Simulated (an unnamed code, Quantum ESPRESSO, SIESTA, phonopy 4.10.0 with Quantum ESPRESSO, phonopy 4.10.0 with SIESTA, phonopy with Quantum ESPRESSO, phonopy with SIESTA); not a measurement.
**BaBe (Pm-3m): what a setting does to phonons from forces**

Wanted: convergence of finite-displacement phonons of BaBe (Pm-3m).

Program: Quantum ESPRESSO 7.5. Level of theory: DFT PBE, plane waves, GBRV ultrasoft pseudopotentials (first level). Results are calculated unless marked as measured.

Most raw output is cut from this account.

The structure was built from a prototype and need not be the compound's stable phase.

### 1. The structure

Symmetry: Pm-3m, No. 221, cubic system. The conventional cell has a = 4.071 Å, b = 4.071 Å, c = 4.071 Å, α = 90.00°, β = 90.00°, γ = 90.00°. Ba has 8 Be at 3.53 Å nearest. Nearest to Be lie 8 Ba at 3.53 Å. Farther neighbours are not listed.

Structure file:

```cif
data_structure
_symmetry_space_group_name_H-M 'P 1'
_symmetry_Int_Tables_number 1
_cell_length_a 4.0706
_cell_length_b 4.0706
_cell_length_c 4.0706
_cell_angle_alpha 90.000
_cell_angle_beta 90.000
_cell_angle_gamma 90.000
_cell_volume 67.45
loop_
_atom_site_label
_atom_site_type_symbol
_atom_site_fract_x
_atom_site_fract_y
_atom_site_fract_z
_atom_site_occupancy
Ba1 Ba 0.00000 0.00000 0.00000 1
Be2 Be 0.50000 0.50000 0.50000 1
```

### 2. A probe with smearing

A cheap run with smearing and empty bands tells whether the crystal has a gap, which sets the smearing width and the k meshes later on.

This step: DFT PBE, scalar-relativistic, plane waves, PAW; PAW set soft_1 (unnamed code).

Contents of input.yaml:

```yaml
crystal:
  lattice:
    - [4.07062084, 0.0, 0.0]
    - [0.0, 4.07062084, 0.0]
    - [0.0, 0.0, 4.07062084]
  atoms:
    - { symbol: Ba, position: [0.0, 0.0, 0.0] }
    - { symbol: Be, position: [0.5, 0.5, 0.5] }
kpoints:
  mp_grid: { grid: [4, 4, 4] }
hamiltonian:
  xc: pbe
  pseudopotentials: { kind: paw, paw: { folder: soft_1 } }
scf:
  occupations: { method: gaussian, width: 0.1 }
output:
  forces: true
  stress: true
  eigenvalues: true
```

On the command line:

```
dft run input.yaml --threads 4 --pin off --max-ram 9216MiB --backend cpu --events-out ev --progress --plain --runs-dir out
```

Wall time 0.39 s (4 threads of Arm Neoverse V1, shared host); peak memory 0.3 GiB; 1 s of CPU time.

Numbers from this step:

```yaml
pressure: -2.386 GPa
volume_per_atom: 33.73 Å³
gap_on_the_k_mesh: 0 eV
```

No gap opens on this mesh, so smearing is kept; the start stands at -2.4 GPa.

### 3. Relaxing the cell, Quantum ESPRESSO PBE

A level has its own equilibrium cell, which is sought here; levels that aren't relaxed below take the first one's cell. Plane waves with GBRV ultrasoft potentials: the basis doesn't move with the atoms and converges with the cutoff.

This step: DFT PBE, plane waves, GBRV ultrasoft pseudopotentials (Quantum ESPRESSO 7.5).

Contents of relax.py:

```python
import os
import numpy as np
from ase.io import read, write
from ase.calculators.espresso import Espresso, EspressoProfile
from ase.constraints import FixSymmetry
from ase.optimize import BFGS
from ase.filters import FrechetCellFilter

def calculator(label):
    return Espresso(profile=EspressoProfile(command='mpirun -n 4 pw.x -nk 4', pseudo_dir=os.path.abspath('pseudo')), directory=label,
                    pseudopotentials={'Ba': 'Ba.upf', 'Be': 'Be.upf'}, kpts=(10, 10, 10),
                    input_data=dict(ecutwfc=61.0, ecutrho=366.0, occupations='smearing', smearing='fd', degauss=0.00735, conv_thr=1e-10,
                                    mixing_beta=0.7, electron_maxstep=200, tprnfor=True, tstress=True, disk_io='none'))

atoms = read('POSCAR')
atoms.set_constraint(FixSymmetry(atoms, symprec=1e-3))
atoms.calc = calculator('relax')
opt = BFGS(FrechetCellFilter(atoms), trajectory='relax.traj')
if not opt.run(fmax=0.002, steps=80):
    raise RuntimeError('relaxation not converged')
print('cell', atoms.cell.cellpar().round(4), 'volume per atom', round(atoms.get_volume() / len(atoms), 4))
```

Contents of POSCAR:

```
Ba Be
 1.0000000000000000
     4.0706208400000001    0.0000000000000000    0.0000000000000000
     0.0000000000000000    4.0706208400000001    0.0000000000000000
     0.0000000000000000    0.0000000000000000    4.0706208400000001
 Ba  Be 
   1   1
Direct
  0.0000000000000000  0.0000000000000000  0.0000000000000000
  0.5000000000000000  0.5000000000000000  0.5000000000000000
```

On the command line:

```
python relax.py
```

Relaxation path:

| step | energy less that of the first step (eV) | volume (Å³) |
| --- | --- | --- |
| 1 | 0.0000 | 67.45 |
| 2 | -0.0053 | 66.93 |
| 3 | -0.0321 | 61.35 |
| 4 | -0.0323 | 61.76 |

```csv
"conventional cell, symmetrised",before,after,change
a (Å),4.071,3.953,-2.9 %
b (Å),4.071,3.953,-2.9 %
c (Å),4.071,3.953,-2.9 %
volume (Å³/atom),33.73,30.88,-8.4 %
```

The relaxed structure:

```xyz
2
Lattice="3.9528 0.0000 0.0000 0.0000 3.9528 0.0000 0.0000 0.0000 3.9528" Properties=species:S:1:pos:R:3 pbc="T T T"
Ba    0.0000    0.0000    0.0000
Be    1.9764    1.9764    1.9764
```

Numbers from this step:

```
volume per atom : 30.88 Å³
```

The cutoff is raised for this step, since the stress converges more slowly than the forces and a low one would shrink the cell.

### 4. Forces on displaced atoms, Quantum ESPRESSO PBE (own cell)

At the zone centre all cells move alike, so single atoms of the unit cell are moved, by 0.02 Å along the few directions that symmetry leaves unlike. A plane-wave run of another program serves as the yardstick of the series.

Contents of forces.py:

```python
import os
import numpy as np
from ase.io import read, write
from ase.calculators.espresso import Espresso, EspressoProfile
from glob import glob

def calculator(label):
    return Espresso(profile=EspressoProfile(command='mpirun -n 4 pw.x -nk 4', pseudo_dir=os.path.abspath('pseudo')), directory=label,
                    pseudopotentials={'Ba': 'Ba.upf', 'Be': 'Be.upf'}, kpts=(10, 10, 10),
                    input_data=dict(ecutwfc=45.0, ecutrho=270.0, occupations='smearing', smearing='fd', degauss=0.00735, conv_thr=1e-10,
                                    mixing_beta=0.7, electron_maxstep=200, tprnfor=True, tstress=False, disk_io='none'))

forces = []
for name in sorted(glob('POSCAR-*')):
    atoms = read(name, format='vasp')
    atoms.calc = calculator(name.replace('POSCAR', 'disp'))
    forces.append(atoms.get_forces())
    print(name, 'energy', round(atoms.get_potential_energy(), 6), 'eV  largest force', round(float(abs(forces[-1]).max()), 5), 'eV/A', flush=True)
np.save('forces.npy', np.array(forces))
```

Contents of POSCAR:

```
Ba Be
 1.0000000000000000
     3.9527833999999999    0.0000000000000000    0.0000000000000000
     0.0000000000000000    3.9527833999999999    0.0000000000000000
     0.0000000000000000    0.0000000000000000    3.9527833999999999
 Ba  Be 
   1   1
Direct
  0.0000000000000000  0.0000000000000000  0.0000000000000000
  0.4999999999999999  0.4999999999999999  0.4999999999999999
```

Contents of displace.py:

```python
import phonopy
from phonopy.interface.calculator import read_crystal_structure, write_supercells_with_displacements

cell, info = read_crystal_structure('POSCAR', interface_mode='vasp')
ph = phonopy.Phonopy(cell, supercell_matrix=[1, 1, 1], primitive_matrix='P')
ph.generate_displacements(distance=0.02)
write_supercells_with_displacements('vasp', ph.supercell, ph.supercells_with_displacements)
ph.save('phonopy_disp.yaml')
print(len(ph.supercells_with_displacements), 'displaced supercells of', len(ph.supercell), 'atoms')
```

On the command line:

```
python displace.py
python forces.py
```

The largest force component is 0.039 eV/Å. The forces are taken at 45 Ry, well under the cutoff of the relaxation, so they carry a larger basis error.

### 5. Force constants by phonopy, Quantum ESPRESSO PBE (own cell)

Forces over shifts give the constants, symmetry fills in the rest, and the drift of the forces is removed so that the acoustic modes vanish at Γ.

Contents of phonons.py:

```python
import numpy as np
import phonopy

ph = phonopy.load('phonopy_disp.yaml', produce_fc=False, is_nac=False)
f = np.load('forces.npy')
ph.forces = f - f.mean(axis=1, keepdims=True)
ph.produce_force_constants()
ph.symmetrize_force_constants()
ph.run_qpoints([[0, 0, 0]])
print('THz', np.round(ph.qpoints.frequencies[0], 3))
ph.set_irreps([0, 0, 0], degeneracy_tolerance=0.05)
ph.show_irreps()
```

On the command line:

```
python phonons.py
```

Worked out from the results:

```
highest optical zone-centre mode (no LO-TO term) : 247.9 cm⁻¹
lowest optical zone-centre mode                  : 247.9 cm⁻¹
```

No LO-TO term; unit eigenvectors of the mass-weighted matrix. Modes at Γ, with each element's share of the kinetic energy:

| mode | frequency (cm⁻¹) | symmetry | Ba % | Be % |
| --- | --- | --- | --- | --- |
| 1 | 0.0 | T1u | 94 | 6 |
| 2 | 0.0 | T1u | 94 | 6 |
| 3 | 0.0 | T1u | 94 | 6 |
| 4 | 247.9 | T1u | 6 | 94 |
| 5 | 247.9 | T1u | 6 | 94 |
| 6 | 247.9 | T1u | 6 | 94 |

Displacements in mode 5 (247.9 cm⁻¹), the largest set to 1:
```
Ba1  0.00  0.00 -0.07
Be2  0.00  0.00  1.00
```

The lowest optical mode at Γ lies at 248 cm⁻¹.

### 6. Displaced cells, shift 0.02 Å

A small shift can drown in the noise of the forces and a large one picks up anharmonic terms, so the shift is scanned. Strictly confined atomic orbitals (DZ) keep the basis small; forces then carry an error of the basis and a ripple from the real-space grid.

This step: DFT PBE, numerical atomic orbitals (DZ), PseudoDojo norm-conserving pseudopotentials converted to PSML (SIESTA 5.4.2).

Contents of forces.py:

```python
import os
import numpy as np
from ase.io import read, write
from ase.units import Rydberg
from ase.calculators.siesta import Siesta
from ase.calculators.siesta.parameters import Species
from glob import glob

def calculator(label):
    return Siesta(label='siesta', directory=label, command='mpirun -n 4 siesta < PREFIX.fdf > PREFIX.out', xc='PBE', basis_set='DZ',
                  energy_shift=0.002 * Rydberg, mesh_cutoff=800 * Rydberg, spin='non-polarized', pseudo_path=os.path.abspath('pseudo'), symlink_pseudos=True,
                  species=[Species(symbol=e, basis_set='DZ', pseudopotential=e + '.psml') for e in ['Ba', 'Be']],
                  fdf_arguments={'kgrid.MonkhorstPack': ['10 0 0 0.0', '0 10 0 0.0', '0 0 10 0.0'], 'SCF.DM.Tolerance': 1e-6, 'MaxSCFIterations': 200, 'SCF.MustConverge': True,
                                 'ElectronicTemperature': '0.1 eV', 'SCF.Mixer.Weight': 0.2, 'SCF.Mixer.History': 8, 'Diag.ParallelOverK': True, 'PAO.Polarization.NonPerturbative': True,
                                 'Grid.CellSampling': ['0.5 0.5 0.0', '0.5 0.0 0.5', '0.0 0.5 0.5']})

forces = []
for name in sorted(glob('POSCAR-*')):
    atoms = read(name, format='vasp')
    atoms.calc = calculator(name.replace('POSCAR', 'disp'))
    forces.append(atoms.get_forces())
    print(name, 'energy', round(atoms.get_potential_energy(), 6), 'eV  largest force', round(float(abs(forces[-1]).max()), 5), 'eV/A', flush=True)
np.save('forces.npy', np.array(forces))
```

POSCAR is that of step 4.

displace.py is that of step 4.

On the command line:

```
python displace.py
python forces.py
```

The largest force component is 0.083 eV/Å.

### 7. From forces to phonons, shift 0.02 Å

phonons.py is that of step 5.

On the command line:

```
python phonons.py
```

The highest optical mode goes from 248 cm⁻¹ in the first run to 365 cm⁻¹ in the same cell.

### 8. The two compared: Quantum ESPRESSO PBE GBRV ultrasoft 45 (own cell) and SIESTA PBE DZ, shift 0.02 A

Both runs label their modes, so like is set beside like.

Worked out from the results:

| Property | Result |
| --- | --- |
| root-mean-square difference | 116.8 cm⁻¹ |
| largest difference | 116.8 cm⁻¹ |

Optical modes, paired by symmetry label. Frequencies side by side, by row:

| q (reciprocal lattice) | mode | Quantum ESPRESSO PBE GBRV ultrasoft 45 (own cell) (cm⁻¹) | SIESTA PBE DZ, shift 0.02 A (cm⁻¹) |
| --- | --- | --- | --- |
| 0 0 0 | 4 | 247.9 | 364.6 |
| 0 0 0 | 5 | 247.9 | 364.6 |
| 0 0 0 | 6 | 247.9 | 364.6 |

The largest difference on the solved modes is 116.8 cm⁻¹, 47 % of the first level's highest frequency, on a mode that goes from 248 to 365 cm⁻¹.

### 9. Forces on displaced atoms, shift 0.001 Å

forces.py is that of step 6.

POSCAR is that of step 6.

displace.py, as its differences from that of step 6:

```diff
@@ -5,3 +5,3 @@
 ph = phonopy.Phonopy(cell, supercell_matrix=[1, 1, 1], primitive_matrix='P')
-ph.generate_displacements(distance=0.02)
+ph.generate_displacements(distance=0.001)
 write_supercells_with_displacements('vasp', ph.supercell, ph.supercells_with_displacements)
```

On the command line:

```
python displace.py
python forces.py
```

The largest force components lie between 0.0040 and 0.0044 eV/Å; forces this small want a tight SCF.

### 10. Force constants by phonopy, shift 0.001 Å

phonons.py is that of step 7.

On the command line:

```
python phonons.py
```

The highest optical mode goes from 248 cm⁻¹ in the first run to 364 cm⁻¹ in the same cell.

### 11. Side by side: Quantum ESPRESSO PBE GBRV ultrasoft 45 (own cell) and SIESTA PBE DZ, shift 0.001 A

Numbers from this step:

```yaml
root_mean_square_difference: 115.9 cm⁻¹
largest_difference: 115.9 cm⁻¹
```

Optical modes, paired by symmetry label. Frequencies side by side, by row:

| q (reciprocal lattice) | mode | Quantum ESPRESSO PBE GBRV ultrasoft 45 (own cell) (cm⁻¹) | SIESTA PBE DZ, shift 0.001 A (cm⁻¹) |
| --- | --- | --- | --- |
| 0 0 0 | 4 | 247.9 | 363.8 |
| 0 0 0 | 5 | 247.9 | 363.8 |
| 0 0 0 | 6 | 247.9 | 363.8 |

The largest difference on the solved modes is 115.9 cm⁻¹, 47 % of the first level's highest frequency, on a mode that goes from 248 to 364 cm⁻¹.

### 12. Displaced cells, shift 0.005 Å

forces.py is that of step 9.

POSCAR is that of step 9.

displace.py, as its differences from that of step 9:

```diff
@@ -5,3 +5,3 @@
 ph = phonopy.Phonopy(cell, supercell_matrix=[1, 1, 1], primitive_matrix='P')
-ph.generate_displacements(distance=0.001)
+ph.generate_displacements(distance=0.005)
 write_supercells_with_displacements('vasp', ph.supercell, ph.supercells_with_displacements)
```

On the command line:

```
python displace.py
python forces.py
```

The largest force component is 0.020 eV/Å.

### 13. From forces to phonons, shift 0.005 Å

phonons.py is that of step 10.

On the command line:

```
python phonons.py
```

The highest optical mode goes from 248 cm⁻¹ in the first run to 359 cm⁻¹ in the same cell.

### 14. Side by side: Quantum ESPRESSO PBE GBRV ultrasoft 45 (own cell) and SIESTA PBE DZ, shift 0.005 A

Worked out from the results:

* root-mean-square difference: 110.9 cm⁻¹
* largest difference: 110.9 cm⁻¹

Optical modes, paired by symmetry label. Frequencies side by side, by row:

```
q (reciprocal lattice)  mode  Quantum ESPRESSO PBE GBRV ultrasoft 45 (own cell) (cm⁻¹)  SIESTA PBE DZ, shift 0.005 A (cm⁻¹)
                 0 0 0     4                                                     247.9                                358.8
                 0 0 0     5                                                     247.9                                358.8
                 0 0 0     6                                                     247.9                                358.8
```

The largest difference on the solved modes is 110.9 cm⁻¹, 45 % of the first level's highest frequency, on a mode that goes from 248 to 359 cm⁻¹.

### 15. Forces on displaced atoms, shift 0.05 Å

forces.py is that of step 12.

POSCAR is that of step 12.

displace.py, as its differences from that of step 12:

```diff
@@ -5,3 +5,3 @@
 ph = phonopy.Phonopy(cell, supercell_matrix=[1, 1, 1], primitive_matrix='P')
-ph.generate_displacements(distance=0.005)
+ph.generate_displacements(distance=0.05)
 write_supercells_with_displacements('vasp', ph.supercell, ph.supercells_with_displacements)
```

On the command line:

```
python displace.py
python forces.py
```

The largest force component is 0.23 eV/Å.

### 16. Force constants by phonopy, shift 0.05 Å

phonons.py is that of step 13.

On the command line:

```
python phonons.py
```

The highest optical mode goes from 248 cm⁻¹ in the first run to 386 cm⁻¹ in the same cell.

### 17. The two compared: Quantum ESPRESSO PBE GBRV ultrasoft 45 (own cell) and SIESTA PBE DZ, shift 0.05 A

Numbers from this step:

```
root-mean-square difference : 137.7 cm⁻¹
largest difference          : 137.7 cm⁻¹
```

Optical modes, paired by symmetry label. Frequencies side by side, by row:

```
q (reciprocal lattice)  mode  Quantum ESPRESSO PBE GBRV ultrasoft 45 (own cell) (cm⁻¹)  SIESTA PBE DZ, shift 0.05 A (cm⁻¹)
                 0 0 0     4                                                     247.9                               385.6
                 0 0 0     5                                                     247.9                               385.6
                 0 0 0     6                                                     247.9                               385.6
```

The largest difference on the solved modes is 137.7 cm⁻¹, 56 % of the first level's highest frequency, on a mode that goes from 248 to 386 cm⁻¹.

### 18. Forces on displaced atoms, shift 0.1 Å

forces.py is that of step 15.

POSCAR is that of step 15.

displace.py, as its differences from that of step 15:

```diff
@@ -5,3 +5,3 @@
 ph = phonopy.Phonopy(cell, supercell_matrix=[1, 1, 1], primitive_matrix='P')
-ph.generate_displacements(distance=0.05)
+ph.generate_displacements(distance=0.1)
 write_supercells_with_displacements('vasp', ph.supercell, ph.supercells_with_displacements)
```

On the command line:

```
python displace.py
python forces.py
```

The largest force component is 0.51 eV/Å.

### 19. Force constants by phonopy, shift 0.1 Å

phonons.py is that of step 16.

On the command line:

```
python phonons.py
```

The highest optical mode goes from 248 cm⁻¹ in the first run to 405 cm⁻¹ in the same cell.

### 20. The two compared: Quantum ESPRESSO PBE GBRV ultrasoft 45 (own cell) and SIESTA PBE DZ, shift 0.1 A

Numbers from this step:

```
root-mean-square difference : 156.7 cm⁻¹
largest difference          : 156.7 cm⁻¹
```

Optical modes, paired by symmetry label. Frequencies side by side, by row:

```
q (reciprocal lattice)  mode  Quantum ESPRESSO PBE GBRV ultrasoft 45 (own cell) (cm⁻¹)  SIESTA PBE DZ, shift 0.1 A (cm⁻¹)
                 0 0 0     4                                                     247.9                              404.6
                 0 0 0     5                                                     247.9                              404.6
                 0 0 0     6                                                     247.9                              404.6
```

The largest difference on the solved modes is 156.7 cm⁻¹, 63 % of the first level's highest frequency, on a mode that goes from 248 to 405 cm⁻¹.

(Continued in part 2 of 2.)

[Host names and launcher messages were left out of these logs when they were recorded.]

[Logs are printed without paths, hosts, clocks, repeated set-up lines and the standing remarks that a program may print on its own settings, such as how far it seeks lower states.]

[Hosts, paths, dates, database ids (printed as entryN), source tags and the programs' standing remarks are cut or masked in the printed files.]
